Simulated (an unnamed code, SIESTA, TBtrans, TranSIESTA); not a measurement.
# Green-function transport: two Ag(111) faces with their outer planes 3.3 Å apart, part 3 of 5

A study of how the conductance of two Ag(111) faces with their outer planes 3.3 Å apart changes with the level of theory. The current runs along the third cell vector; the first and last atoms are layers of the leads.

SIESTA 5.4.2, TranSIESTA 5.4.2, TBtrans 5.4.2 and the unnamed code; PBE, numerical atomic orbitals (DZP), PseudoDojo norm-conserving files converted to PSML; other levels are named step by step (the session's first sound run).

So far, transmission at the Fermi level: step 4 (T(E) at 0 V, case PBE, DZP) 0.553; step 5 (unnamed code, PBE, case plane waves) 0.543. Also open channels of the lead: step 4 0.805.

### 6. The junction at zero bias, case basis SZP

This step: PBE, numerical atomic orbitals (SZP), PseudoDojo norm-conserving files converted to PSML; open system by non-equilibrium Green functions (TranSIESTA 5.4.2).

Changed here: basis SZP. A smaller basis is cheaper as a rule and a larger one more complete; the conductance shows what that is worth. The electrode was run again at this level first.

DEV.fdf reads:

```
SystemLabel DEV
NumberOfAtoms 12
NumberOfSpecies 1
%block ChemicalSpeciesLabel
  1 47 Ag
%endblock ChemicalSpeciesLabel
LatticeConstant 1.0 Ang
%block LatticeVectors
  2.934493 0.000000 0.000000
  1.467247 2.541346 0.000000
  0.000000 0.000000 29.656040
%endblock LatticeVectors
AtomicCoordinatesFormat Ang
%block AtomicCoordinatesAndAtomicSpecies
  0.000000 0.000000 1.198002 1
  1.467247 0.847115 3.594005 1
  2.934493 1.694230 5.990009 1
  0.000000 0.000000 8.386013 1
  1.467247 0.847115 10.782016 1
  2.934493 1.694230 13.178020 1
  0.000000 0.000000 16.478020 1
  1.467247 0.847115 18.874024 1
  2.934493 1.694230 21.270027 1
  0.000000 0.000000 23.666031 1
  1.467247 0.847115 26.062034 1
  2.934493 1.694230 28.458038 1
%endblock AtomicCoordinatesAndAtomicSpecies
XC.Functional GGA
XC.Authors PBE
PAO.BasisSize SZP
PAO.EnergyShift 0.01 Ry
PAO.SplitNorm 0.15
Mesh.Cutoff 300 Ry
ElectronicTemperature 300 K
Spin non-polarized
MaxSCFIterations 200
SCF.MustConverge true
SCF.DM.Tolerance 0.002
SCF.H.Tolerance 0.03 eV
TS.SCF.DM.Tolerance 0.0001
TS.SCF.H.Tolerance 2.205e-04 Ry
SCF.Mixer.Method Pulay
SCF.Mixer.Weight 0.05
SCF.Mixer.History 10
WriteMullikenPop 1
%block kgrid.MonkhorstPack
  10 0 0 0.0
  0 10 0 0.0
  0 0 2 0.0
%endblock kgrid.MonkhorstPack
%block TS.Elecs
  Left
  Right
%endblock TS.Elecs
%block TS.Elec.Left
  HS ELEC.TSHS
  DM-init bulk
  chemical-potential Left
  semi-inf-direction -A3
  electrode-position 1
  bulk true
  Eta 0.0001 eV
  Out-of-core true
  tbt.Out-of-core false
%endblock TS.Elec.Left
%block TS.Elec.Right
  HS ELEC.TSHS
  DM-init bulk
  chemical-potential Right
  semi-inf-direction +A3
  electrode-position end -1
  bulk true
  Eta 0.0001 eV
  Out-of-core true
  tbt.Out-of-core false
%endblock TS.Elec.Right
%block TS.ChemPots
  Left
  Right
%endblock TS.ChemPots
%block TS.ChemPot.Left
  mu V/2
  contour.eq
    begin
      C-Left
      T-Left
    end
%endblock TS.ChemPot.Left
%block TS.Contour.C-Left
  part circle
  from -110.0 eV + V/2 to -10 kT + V/2
  points 40
  method g-legendre
%endblock TS.Contour.C-Left
%block TS.Contour.T-Left
  part tail
  from prev to inf
  points 10
  method g-fermi
%endblock TS.Contour.T-Left
%block TS.ChemPot.Right
  mu -V/2
  contour.eq
    begin
      C-Right
      T-Right
    end
%endblock TS.ChemPot.Right
%block TS.Contour.C-Right
  part circle
  from -110.0 eV - V/2 to -10 kT - V/2
  points 40
  method g-legendre
%endblock TS.Contour.C-Right
%block TS.Contour.T-Right
  part tail
  from prev to inf
  points 10
  method g-fermi
%endblock TS.Contour.T-Right
TS.Elecs.Neglect.Principal true
TS.Contours.Eq.Pole 2.5 eV
%block TS.Contours.nEq
  neq
%endblock TS.Contours.nEq
%block TS.Contour.nEq.neq
  part line
  from -|V|/2 - 5 kT to |V|/2 + 5 kT
  delta 0.02 eV
  method mid-rule
%endblock TS.Contour.nEq.neq
Diag.ParallelOverK true
SaveElectrostaticPotential true
DM.UseSaveDM true
SolutionMethod transiesta
TS.Voltage 0 eV
TS.SCF.dQ.Converge false
TS.Contours.nEq.Eta 0.005 eV
```

Command:

```console
> OMP_NUM_THREADS=1 mpirun -n 4 siesta DEV.fdf > szp.scf0.out
```

What it wrote:

```text
[...]
initatomlists: Number of atoms, orbitals, and projectors:     12   156   216
siesta: k-grid: Number of k-points = 116
ts: Voltage                                         =    0.0000 Volts
Attempting to read DM, EDM from TSDE file... Failed...
Attempting to read DM from file... Failed...
InitMesh: MESH = 30 x 30 x 320 = 288000
[...]
iscf     Eharris(eV)        E_KS(eV)     FreeEng(eV)     dDmax    Ef(eV) dHmax(eV)
[...]
ts-scf:    6   -58902.606662   -58902.606388   -58902.606388  0.000059 -3.331663  0.008844
[...]
ts-scf:    8   -58902.608850   -58902.609431   -58902.609431  0.000337 -3.331663  0.048174
ts-q:   113.605    56.605     0.394    56.605     0.394 -0.218E-02
ts-scf:    9   -58902.601432   -58902.606103   -58902.606103  0.000042 -3.331663  0.002767
[...]
SCF Convergence by DM+H criterion
max |DM_out - DM_in|         :     0.0000423272
max |H_out - H_in|      (eV) :     0.0027669344
     Q(TS) - Q(dev)          :    -0.0021784454
SCF cycle converged after 9 iterations
Total charge                  [Q]  :    227.99782
Excess charge                [dQ]  : -2.17845E-03
siesta:         Total =  -50601.902922
siesta:         Fermi =      -3.331663
Job completed
```

The open region is not held to a fixed charge; it ends 0.0022 electron under neutrality, which is small.

### 7. Transmission at zero bias, case basis SZP

This step: PBE, numerical atomic orbitals (SZP), PseudoDojo norm-conserving files converted to PSML; open system by non-equilibrium Green functions (TBtrans 5.4.2).

TBT.fdf reads:

```
TS.Voltage 0 eV
%block TBT.k
  18 0 0 0.0
  0 18 0 0.0
  0 0 1 0.0
%endblock TBT.k
%block TBT.Contour.line
  from -1.02 eV to 1.02 eV
  delta 0.04 eV
  method mid-rule
%endblock TBT.Contour.line
TBT.T.Bulk true
TBT.DOS.Gf true
TBT.T.Eig 0
TBT.Elecs.Eta 0.0001 eV
%include DEV.fdf
```

Command:

```console
> OMP_NUM_THREADS=1 mpirun -n 4 tbtrans TBT.fdf > szp.tbt0.out
```

What it wrote:

```text
[set-up: chosen lines alone; mixer, timer, moment and ruler lines and repeats of a warning are left out throughout]
                           *  WELCOME TO TBtrans  *
reinit: Reading from file TBT.fdf
reinit: System Label: DEV
tbt: Number of transport k-points = 164
tbt: Electronic temperature (reference)             =  300.0000 K
tbt: No applied bias
tbt:           >> Electrodes <<
tbt: >> Left
tbt:   Chemical shift                               =    0.000000 eV
tbt:   Electronic temperature                       =  300.000000 K
[...]
tbt:   Chemical shift                               =    0.000000 eV
tbt:   Electronic temperature                       =  300.000000 K
tbt:   Electrode self-energy imaginary Eta          =  0.1000E-03 eV
ts:              >> TBtrans contour <<
 Left principal cell is perfect!
 Right principal cell is perfect!
Region (6): [A]-device
  [ 4 -- 9 ]
  [ 1 -- 3 ]
  [ 4 -- 6 ]
  [ 10 -- 12 ]
  [ 7 -- 9 ]
Region (4): [TRI] device region
tbt: Estimated file size of DEV.TBT.nc: 5.082 MB
[...]
Currents (ensure entire Fermi function window):
Left -> Right, V [V] / I [A]:  0.00000     V /  0.00000     A
Left -> Right, V [V] / P [W]:  0.00000     V /  0.00000     W
```

One spin. Table of transmission by energy, zero at the Fermi level:

| energy (eV) | transmission |
| --- | --- |
| -1.000 | 0.445 |
| -0.920 | 0.452 |
| -0.800 | 0.463 |
| -0.720 | 0.470 |
| -0.600 | 0.479 |
| -0.520 | 0.486 |
| -0.440 | 0.496 |
| -0.320 | 0.517 |
| -0.240 | 0.531 |
| -0.160 | 0.543 |
| -0.040 | 0.559 |
| 0.000 | 0.560 |
| 0.040 | 0.555 |
| 0.160 | 0.568 |
| 0.240 | 0.575 |
| 0.320 | 0.581 |
| 0.440 | 0.575 |
| 0.520 | 0.579 |
| 0.600 | 0.580 |
| 0.720 | 0.588 |
| 0.800 | 0.601 |
| 0.920 | 0.622 |
| 1.000 | 0.631 |

The conductance is 0.558 G0, within 0.5 % of that of the case PBE, DZP. Per area that is a resistance of 0.00172 Ω µm², or 0.548 fΩ m² once the contact resistance of the lead's 0.8179 channels (thermal mean) is taken off.

### 8. Self-consistent junction, 0 V, case basis TZP

This step: PBE, numerical atomic orbitals (TZP), PseudoDojo norm-conserving files converted to PSML; open system by non-equilibrium Green functions (TranSIESTA 5.4.2).

Changed here: basis TZP. A smaller basis is cheaper as a rule and a larger one more complete; the conductance shows what that is worth. The electrode was run again at this level first.

DEV.fdf, as its differences from that of step 6:

```diff
@@ -29,3 +29,3 @@
 XC.Authors PBE
-PAO.BasisSize SZP
+PAO.BasisSize TZP
 PAO.EnergyShift 0.01 Ry
```

Command:

```console
> OMP_NUM_THREADS=1 mpirun -n 4 siesta DEV.fdf > tzp.scf0.out
```

What it wrote:

```text
[...]
initatomlists: Number of atoms, orbitals, and projectors:     12   300   216
siesta: k-grid: Number of k-points = 116
ts: Voltage                                         =    0.0000 Volts
Attempting to read DM, EDM from TSDE file... Failed...
Attempting to read DM from file... Failed...
InitMesh: MESH = 30 x 30 x 320 = 288000
[...]
iscf     Eharris(eV)        E_KS(eV)     FreeEng(eV)     dDmax    Ef(eV) dHmax(eV)
[...]
ts-scf:   11   -58932.302798   -58931.985290   -58931.985290  0.004123 -3.258563  0.047379
[...]
ts-scf:   13   -58931.925214   -58931.947611   -58931.947611  0.000313 -3.258563  0.000144
ts-q:   113.693    56.691     0.307    56.691     0.307 -0.175E-02
ts-scf:   14   -58931.947775   -58931.947690   -58931.947690  0.000002 -3.258563  0.000135
[...]
SCF Convergence by DM+H criterion
max |DM_out - DM_in|         :     0.0000018591
max |H_out - H_in|      (eV) :     0.0001349912
     Q(TS) - Q(dev)          :    -0.0017483872
SCF cycle converged after 14 iterations
Total charge                  [Q]  :    227.99825
Excess charge                [dQ]  : -1.74839E-03
siesta:         Total =  -50606.127741
siesta:         Fermi =      -3.258563
Job completed
```

Hardware: 4 MPI ranks.

The open region is not held to a fixed charge; it ends 0.0018 electron under neutrality, which is small.

### 9. T(E) at 0 V, case basis TZP

This step: PBE, numerical atomic orbitals (TZP), PseudoDojo norm-conserving files converted to PSML; open system by non-equilibrium Green functions (TBtrans 5.4.2).

TBT.fdf is that of step 7.

Command:

```console
> OMP_NUM_THREADS=1 mpirun -n 4 tbtrans TBT.fdf > tzp.tbt0.out
```

What it wrote:

```text
[set-up: chosen lines alone; mixer, timer, moment and ruler lines and repeats of a warning are left out throughout]
                           *  WELCOME TO TBtrans  *
reinit: Reading from file TBT.fdf
reinit: System Label: DEV
tbt: Number of transport k-points = 164
tbt: Electronic temperature (reference)             =  300.0000 K
tbt: No applied bias
tbt:           >> Electrodes <<
tbt: >> Left
tbt:   Chemical shift                               =    0.000000 eV
tbt:   Electronic temperature                       =  300.000000 K
[...]
tbt:   Chemical shift                               =    0.000000 eV
tbt:   Electronic temperature                       =  300.000000 K
tbt:   Electrode self-energy imaginary Eta          =  0.1000E-03 eV
ts:              >> TBtrans contour <<
 Left principal cell is perfect!
 Right principal cell is perfect!
Region (6): [A]-device
  [ 4 -- 9 ]
  [ 1 -- 3 ]
  [ 4 -- 6 ]
  [ 10 -- 12 ]
  [ 7 -- 9 ]
Region (4): [TRI] device region
tbt: Estimated file size of DEV.TBT.nc: 9.677 MB
[...]
Currents (ensure entire Fermi function window):
Left -> Right, V [V] / I [A]:  0.00000     V /  0.00000     A
Left -> Right, V [V] / P [W]:  0.00000     V /  0.00000     W
```

One spin. The transmission by energy, zero at the Fermi level:

| energy (eV) | transmission |
| --- | --- |
| -1.000 | 0.452 |
| -0.920 | 0.460 |
| -0.800 | 0.471 |
| -0.720 | 0.478 |
| -0.600 | 0.488 |
| -0.520 | 0.494 |
| -0.440 | 0.503 |
| -0.320 | 0.522 |
| -0.240 | 0.536 |
| -0.160 | 0.550 |
| -0.040 | 0.562 |
| 0.000 | 0.558 |
| 0.040 | 0.563 |
| 0.160 | 0.577 |
| 0.240 | 0.584 |
| 0.320 | 0.589 |
| 0.440 | 0.583 |
| 0.520 | 0.588 |
| 0.600 | 0.585 |
| 0.720 | 0.598 |
| 0.800 | 0.611 |
| 0.920 | 0.630 |
| 1.000 | 0.639 |

The conductance is 0.561 G0, 0.98 % over that of the case PBE, DZP. Per area that is a resistance of 0.00171 Ω µm², or 0.528 fΩ m² once the contact resistance of the lead's 0.8113 channels (thermal mean) is taken off.

### 10. Self-consistent junction, 0 V, case basis DZ

This step: PBE, numerical atomic orbitals (DZ), PseudoDojo norm-conserving files converted to PSML; open system by non-equilibrium Green functions (TranSIESTA 5.4.2).

Changed here: basis DZ. A smaller basis is cheaper as a rule and a larger one more complete; the conductance shows what that is worth. The electrode was run again at this level first.

DEV.fdf, as its differences from that of step 8:

```diff
@@ -29,3 +29,3 @@
 XC.Authors PBE
-PAO.BasisSize TZP
+PAO.BasisSize DZ
 PAO.EnergyShift 0.01 Ry
```

Command:

```console
> OMP_NUM_THREADS=1 mpirun -n 4 siesta DEV.fdf > dz.scf0.out
```

What it wrote:

```text
[...]
initatomlists: Number of atoms, orbitals, and projectors:     12   192   216
siesta: k-grid: Number of k-points = 116
ts: Voltage                                         =    0.0000 Volts
Attempting to read DM, EDM from TSDE file... Failed...
Attempting to read DM from file... Failed...
InitMesh: MESH = 30 x 30 x 320 = 288000
[...]
iscf     Eharris(eV)        E_KS(eV)     FreeEng(eV)     dDmax    Ef(eV) dHmax(eV)
[...]
ts-scf:    8   -58987.698639   -58987.694017   -58987.694017  0.001158 -1.955155  0.752750
[...]
ts-scf:   10   -58987.774506   -58987.756585   -58987.756585  0.005156 -1.955155  0.002091
ts-q:   114.202    57.204    -0.201    57.204    -0.201  0.329E-02
ts-scf:   11   -58987.756851   -58987.756697   -58987.756697  0.000056 -1.955155  0.000610
[...]
SCF Convergence by DM+H criterion
max |DM_out - DM_in|         :     0.0000556238
max |H_out - H_in|      (eV) :     0.0006096382
     Q(TS) - Q(dev)          :     0.0032871645
SCF cycle converged after 11 iterations
Total charge                  [Q]  :    228.00329
Excess charge                [dQ]  :  3.28716E-03
siesta:         Total =  -50587.994998
siesta:         Fermi =      -1.955155
Job completed
```

The open region is not held to a fixed charge; it ends 0.0033 electron over neutrality, which is small.

### 11. T(E) at 0 V, case basis DZ

This step: PBE, numerical atomic orbitals (DZ), PseudoDojo norm-conserving files converted to PSML; open system by non-equilibrium Green functions (TBtrans 5.4.2).

TBT.fdf is that of step 9.

Command:

```console
> OMP_NUM_THREADS=1 mpirun -n 4 tbtrans TBT.fdf > dz.tbt0.out
```

What it wrote:

```text
[set-up: chosen lines alone; mixer, timer, moment and ruler lines and repeats of a warning are left out throughout]
                           *  WELCOME TO TBtrans  *
reinit: Reading from file TBT.fdf
reinit: System Label: DEV
tbt: Number of transport k-points = 164
tbt: Electronic temperature (reference)             =  300.0000 K
tbt: No applied bias
tbt:           >> Electrodes <<
tbt: >> Left
tbt:   Chemical shift                               =    0.000000 eV
tbt:   Electronic temperature                       =  300.000000 K
[...]
tbt:   Chemical shift                               =    0.000000 eV
tbt:   Electronic temperature                       =  300.000000 K
tbt:   Electrode self-energy imaginary Eta          =  0.1000E-03 eV
ts:              >> TBtrans contour <<
 Left principal cell is perfect!
 Right principal cell is perfect!
Region (6): [A]-device
  [ 4 -- 9 ]
  [ 1 -- 3 ]
  [ 4 -- 6 ]
  [ 10 -- 12 ]
  [ 7 -- 9 ]
Region (4): [TRI] device region
tbt: Estimated file size of DEV.TBT.nc: 6.231 MB
[...]
Currents (ensure entire Fermi function window):
Left -> Right, V [V] / I [A]:  0.00000     V /  0.00000     A
Left -> Right, V [V] / P [W]:  0.00000     V /  0.00000     W
```

Hardware: 4 MPI ranks.

One spin. Table of transmission by energy, zero at the Fermi level:

| energy (eV) | transmission |
| --- | --- |
| -1.000 | 0.435 |
| -0.960 | 0.438 |
| -0.880 | 0.446 |
| -0.840 | 0.450 |
| -0.800 | 0.454 |
| -0.720 | 0.463 |
| -0.680 | 0.466 |
| -0.640 | 0.470 |
| -0.560 | 0.476 |
| -0.520 | 0.480 |
| -0.440 | 0.488 |
| -0.400 | 0.491 |
| -0.360 | 0.495 |
| -0.280 | 0.500 |
| -0.240 | 0.503 |
| -0.200 | 0.506 |
| -0.120 | 0.510 |
| -0.080 | 0.512 |
| -0.040 | 0.514 |
| 0.000 | 0.516 |
| 0.040 | 0.517 |
| 0.080 | 0.520 |
| 0.120 | 0.523 |
| 0.200 | 0.530 |
| 0.240 | 0.534 |
| 0.280 | 0.537 |
| 0.360 | 0.543 |
| 0.400 | 0.546 |
| 0.440 | 0.548 |
| 0.520 | 0.552 |
| 0.560 | 0.555 |
| 0.640 | 0.561 |
| 0.680 | 0.563 |
| 0.720 | 0.565 |
| 0.800 | 0.568 |
| 0.840 | 0.570 |
| 0.880 | 0.571 |
| 0.960 | 0.573 |
| 1.000 | 0.573 |

The conductance is 0.516 G0, 7.2 % under that of the case PBE, DZP. Per area that is a resistance of 0.00187 Ω µm², or 0.642 fΩ m² once the contact resistance of the lead's 0.7862 channels (thermal mean) is taken off.

### 12. The junction at zero bias, case basis TZP, energy shift 0.002 Ry

This step: PBE, numerical atomic orbitals (TZP), PseudoDojo norm-conserving files converted to PSML; open system by non-equilibrium Green functions (TranSIESTA 5.4.2).

Changed here: basis TZP, energy shift 0.002 Ry. A smaller basis is cheaper as a rule and a larger one more complete; the conductance shows what that is worth. The electrode was run again at this level first.

DEV.fdf, as its differences from that of step 10:

```diff
@@ -29,4 +29,4 @@
 XC.Authors PBE
-PAO.BasisSize DZ
-PAO.EnergyShift 0.01 Ry
+PAO.BasisSize TZP
+PAO.EnergyShift 0.002 Ry
 PAO.SplitNorm 0.15
@@ -90,3 +90,3 @@
   part circle
-  from -110.0 eV + V/2 to -10 kT + V/2
+  from -120.0 eV + V/2 to -10 kT + V/2
   points 40
@@ -110,3 +110,3 @@
   part circle
-  from -110.0 eV - V/2 to -10 kT - V/2
+  from -120.0 eV - V/2 to -10 kT - V/2
   points 40
```

Command:

```console
> OMP_NUM_THREADS=1 mpirun -n 4 siesta DEV.fdf > long.scf0.out
```

What it wrote:

```text
[...]
initatomlists: Number of atoms, orbitals, and projectors:     12   300   216
siesta: k-grid: Number of k-points = 116
ts: Voltage                                         =    0.0000 Volts
Attempting to read DM, EDM from TSDE file... Failed...
Attempting to read DM from file... Failed...
InitMesh: MESH = 30 x 30 x 320 = 288000
[...]
iscf     Eharris(eV)        E_KS(eV)     FreeEng(eV)     dDmax    Ef(eV) dHmax(eV)
[...]
ts-scf:   16   -58939.739104   -58939.736530   -58939.736530  0.000215 -4.193935  0.001118
[...]
ts-scf:   18   -58939.732409   -58939.733313   -58939.733313  0.000240 -4.193935  0.000982
ts-q:   113.485    56.486     0.514    56.486     0.514 -0.134E-02
ts-scf:   19   -58939.733281   -58939.733297   -58939.733297  0.000015 -4.193935  0.000749
[...]
SCF Convergence by DM+H criterion
max |DM_out - DM_in|         :     0.0000154431
max |H_out - H_in|      (eV) :     0.0007490887
     Q(TS) - Q(dev)          :    -0.0013422145
SCF cycle converged after 19 iterations
Total charge                  [Q]  :    227.99866
Excess charge                [dQ]  : -1.34221E-03
siesta:         Total =  -50615.543489
siesta:         Fermi =      -4.193935
Job completed
```

The open region is not held to a fixed charge; it ends 0.0013 electron under neutrality, which is small.

### 13. Transmission at zero bias, case basis TZP, energy shift 0.002 Ry

This step: PBE, numerical atomic orbitals (TZP), PseudoDojo norm-conserving files converted to PSML; open system by non-equilibrium Green functions (TBtrans 5.4.2).

TBT.fdf is that of step 11.

Command:

```console
> OMP_NUM_THREADS=1 mpirun -n 4 tbtrans TBT.fdf > long.tbt0.out
```

What it wrote:

```text
[set-up: chosen lines alone; mixer, timer, moment and ruler lines and repeats of a warning are left out throughout]
                           *  WELCOME TO TBtrans  *
reinit: Reading from file TBT.fdf
reinit: System Label: DEV
tbt: Number of transport k-points = 164
tbt: Electronic temperature (reference)             =  300.0000 K
tbt: No applied bias
tbt:           >> Electrodes <<
tbt: >> Left
tbt:   Chemical shift                               =    0.000000 eV
tbt:   Electronic temperature                       =  300.000000 K
[...]
Overlap          :  S(59,12234)|@R=2 =   0.00
 Right principal cell is extending out with 96 elements:
    Atom 1 connects with atom 3
    Orbital 9 connects with orbital 59
    Hamiltonian value: |H(9,18884)|@R=-2 =  0.587E-10 eV
    Overlap          :  S(9,18884)|@R=-2 =   0.00
Region (6): [A]-device
  [ 4 -- 9 ]
  [ 1 -- 3 ]
  [ 4 -- 6 ]
  [ 10 -- 12 ]
  [ 7 -- 9 ]
Region (3): [TRI] device region
tbt: Estimated file size of DEV.TBT.nc: 9.679 MB
[...]
Currents (ensure entire Fermi function window):
Left -> Right, V [V] / I [A]:  0.00000     V /  0.00000     A
Left -> Right, V [V] / P [W]:  0.00000     V /  0.00000     W
```

One spin. The transmission by energy, zero at the Fermi level:

| energy (eV) | transmission |
| --- | --- |
| -1.000 | 0.455 |
| -0.920 | 0.463 |
| -0.800 | 0.475 |
| -0.720 | 0.482 |
| -0.600 | 0.491 |
| -0.520 | 0.498 |
| -0.440 | 0.508 |
| -0.320 | 0.527 |
| -0.240 | 0.540 |
| -0.160 | 0.552 |
| -0.040 | 0.568 |
| 0.000 | 0.570 |
| 0.040 | 0.564 |
| 0.160 | 0.578 |
| 0.240 | 0.586 |
| 0.320 | 0.592 |
| 0.440 | 0.590 |
| 0.520 | 0.592 |
| 0.600 | 0.594 |
| 0.720 | 0.600 |
| 0.800 | 0.613 |
| 0.920 | 0.631 |
| 1.000 | 0.640 |

The conductance is 0.567 G0, 2.1 % over that of the case PBE, DZP. Per area that is a resistance of 0.00170 Ω µm², or 0.520 fΩ m² once the contact resistance of the lead's 0.8179 channels (thermal mean) is taken off.

(Continued in part 4 of 5.)

[Logs are printed without paths, hosts, clocks, repeated set-up lines and the standing remarks that a program may print on its own settings, such as how far it seeks lower states.]

[Hosts, paths, dates, database ids (printed as entryN), source tags and the programs' standing remarks are cut or masked in the printed files.]

[The hand estimate by Mott's formula is printed only where it lies within 25 % of the full integral.]
